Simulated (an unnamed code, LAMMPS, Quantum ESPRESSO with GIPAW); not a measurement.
# From local structure to NMR parameters in Ge3Si10O26

The model is an amorphous germanium-doped silica of 39 atoms, Ge3Si10O26, relaxed by DFT.

```xyz
39
Lattice="8.4588 0.0730 0.2373 0.0730 7.7980 -0.2317 0.2373 -0.2317 8.4212" Properties=species:S:1:pos:R:3 pbc="T T T"
Ge    3.2787    6.4704    6.3967
Ge    6.2720    7.2456    7.0235
Ge    7.4865    4.6827    8.5193
Si    3.7928    1.2586    3.0512
Si    4.6570    3.8997    1.6872
Si    8.0342    3.5484    4.1455
Si    5.6464    1.9061    5.4881
Si    0.6418    0.1204    7.7823
Si    0.9404    2.6892    6.4994
Si    0.3312    6.0539    2.3959
Si    0.7472    1.1743    2.3294
Si    3.3965    6.2302    3.1570
Si    3.8548    3.5520    7.2804
O     3.1852    6.8007    4.6741
O     8.3942    5.8225    1.0763
O     0.7662    3.3595    5.0277
O     4.5054    7.3932    7.3264
O     2.1754    1.4157    3.0703
O     4.4843    2.3098    2.0151
O     3.8825    4.8355    6.2940
O     8.3441    2.5948    2.8574
O     1.0094    1.0099    0.7253
O     0.0357    7.6469    2.6856
O     4.3681    1.6324    4.5260
O     6.2020    4.1797    1.2911
O     7.9935    5.1193    3.6601
O     8.3118    3.3417    7.7863
O     1.6728    6.6251    7.1344
O     6.3930    0.4629    5.7996
O     3.7109    4.2614    0.4109
O     4.2754    4.8649    2.9579
O     2.4390    2.8273    7.0667
O     0.7152    1.0773    6.4597
O     1.9436    5.8624    2.5178
O     5.0901    2.5563    6.8889
O     7.4910   -0.0065    8.3468
O     4.1617    7.4894    2.3997
O     6.6409    3.0036    4.7971
O     6.6695    5.4955    7.1461
```

Atoms are numbered through the whole cell, in this order.

| atom | surroundings | mean bond (Å) | bridge angle (°) |
| --- | --- | --- | --- |
| O14 | bridging Ge-O-Si | 1.696 | 147 |
| O15 | bridging Ge-O-Si | 1.697 | 142 |
| O16 | bridging Si-O-Si | 1.633 | 136 |
| O17 | bridging Ge-O-Ge | 1.797 | 123 |
| O18 | bridging Si-O-Si | 1.626 | 149 |
| O19 | bridging Si-O-Si | 1.631 | 143 |
| O20 | bridging Ge-O-Si | 1.682 | 134 |
| O21 | bridging Si-O-Si | 1.629 | 137 |
| O22 | bridging Si-O-Si | 1.632 | 143 |
| O23 | bridging Si-O-Si | 1.647 | 129 |
| O24 | bridging Si-O-Si | 1.625 | 149 |
| O25 | bridging Ge-O-Si | 1.684 | 144 |
| O26 | bridging Si-O-Si | 1.645 | 139 |
| O27 | bridging Ge-O-Si | 1.678 | 150 |
| O28 | bridging Ge-O-Si | 1.718 | 134 |
| O29 | bridging Ge-O-Si | 1.720 | 127 |
| O30 | bridging Si-O-Si | 1.628 | 136 |
| O31 | bridging Si-O-Si | 1.638 | 135 |
| O32 | bridging Si-O-Si | 1.607 | 155 |
| O33 | bridging Si-O-Si | 1.631 | 124 |
| O34 | bridging Si-O-Si | 1.629 | 152 |
| O35 | bridging Si-O-Si | 1.638 | 135 |
| O36 | bridging Ge-O-Si | 1.716 | 129 |
| O37 | bridging Si-O-Si | 1.653 | 122 |
| O38 | bridging Si-O-Si | 1.633 | 156 |
| O39 | bridging Ge-O-Ge | 1.796 | 126 |

Estimate the calculated NMR parameters of the sites listed (PBE; shieldings by GIPAW, field gradients by a separate PAW run).

Shifts follow from reference lines fitted to measured solids with this functional and these files. 17O: δ = (263.5 − σ) / 1.182, zero at liquid water, fitted to 7 measured sites in Al2O3, Li2SO4·H2O, MgO, Na2Si2O5 and SiO2, with a scatter of 5.0 ppm (standard error over the points kept). Those crystals were relaxed in atoms and cell by the unnamed code on the PAW set used for this model (soft_1). The σ that goes into the line is σ_iso plus the shape term of a spherical sample, 7.5 ppm here. Of the shifts, some of 17O (fitted from -8 to 109 ppm) lie beyond the fitted range, where the error can exceed the scatter.

σ_iso holds no macroscopic shape term. C_Q is for 17O.

| atom | σ_iso (ppm) | δ_iso (ppm) | C_Q (MHz) | η_Q |
| --- | --- | --- | --- | --- |
| O14 | 191.7 | 54.5 | -8.07 | 0.18 |
| O15 | 179.1 | 65.1 | -7.95 | 0.22 |
| O16 | 205.0 | 43.2 | -5.92 | 0.27 |
| O17 | 130.9 | 105.9 | -8.76 | 0.71 |
| O18 | 202.2 | 45.5 | -6.34 | 0.12 |
| O19 | 209.5 | 39.4 | -6.33 | 0.26 |
| O20 | 173.2 | 70.1 | -6.97 | 0.48 |
| O21 | 203.7 | 44.3 | -6.00 | 0.32 |
| O22 | 202.6 | 45.2 | -6.26 | 0.19 |
| O23 | 200.7 | 46.8 | -6.06 | 0.38 |
| O24 | 204.4 | 43.7 | -6.35 | 0.29 |
| O25 | 186.8 | 58.6 | -7.78 | 0.26 |
| O26 | 208.7 | 40.0 | -6.70 | 0.31 |
| O27 | 196.1 | 50.7 | -7.72 | 0.22 |
| O28 | 172.9 | 70.3 | -8.40 | 0.43 |
| O29 | 154.1 | 86.2 | -7.78 | 0.48 |
| O30 | 202.4 | 45.4 | -5.64 | 0.37 |
| O31 | 209.2 | 39.6 | -6.31 | 0.35 |
| O32 | 207.1 | 41.4 | -6.21 | 0.07 |
| O33 | 188.9 | 56.8 | -5.22 | 0.67 |
| O34 | 198.1 | 49.0 | -6.47 | 0.04 |
| O35 | 204.1 | 43.9 | -5.98 | 0.39 |
| O36 | 141.8 | 96.7 | -7.44 | 0.62 |
| O37 | 194.4 | 52.1 | -5.64 | 0.45 |
| O38 | 205.3 | 42.9 | -6.91 | 0.17 |
| O39 | 126.5 | 109.6 | -8.80 | 0.51 |

The shares of structural units belong to this one small cell, cooled at 10 K/ps, and are not those of a real glass. In tests on four oxide crystals this set-up gave field gradients 4 to 9 % above those of a second PAW code at oxygen, and 6 % below at Al in corundum. The response used a single k-point, (¼, ¼, ¼). In tests on three oxide cells of about 25 atoms that left errors of 1 to 3.5 ppm on Si and Al, under 1 ppm on B, Li and H and 5 to 12 ppm on O (r.m.s., against a shifted 2×2×2 mesh); other nuclei were not tested. Spans missed by up to 10 ppm on Si and Al and by tens of ppm on O, so none are given for anions. The reference line of 17O has a scatter of 5.0 ppm.

Measured cost of this study's runs, whether or not they are used above (PBE, Si10Ge3O26, 39 atoms), on shared hosts:

| program | run | k-mesh | cutoff | hardware | wall time |
| --- | --- | --- | --- | --- | --- |
| unnamed code | SCF and fields at the nuclei | 2×2×2 | 420 eV | 4 threads of Arm Neoverse V1 | 25 s |

Each time is that of one step. Some steps read the files of earlier runs, which need not all be listed here.

[Logs are printed without paths, hosts, clocks, repeated set-up lines and the standing remarks that a program may print on its own settings, such as how far it seeks lower states.]

[Hosts, paths, dates, database ids (printed as entryN), source tags and the programs' standing remarks are cut or masked in the printed files.]

[Where a shifted k mesh is named, it is that of the shielding runs; field gradients and relaxations by the unnamed code can have run on the unshifted mesh.]

[This study's Quantum ESPRESSO runs used a patched development version (8.0dev).]
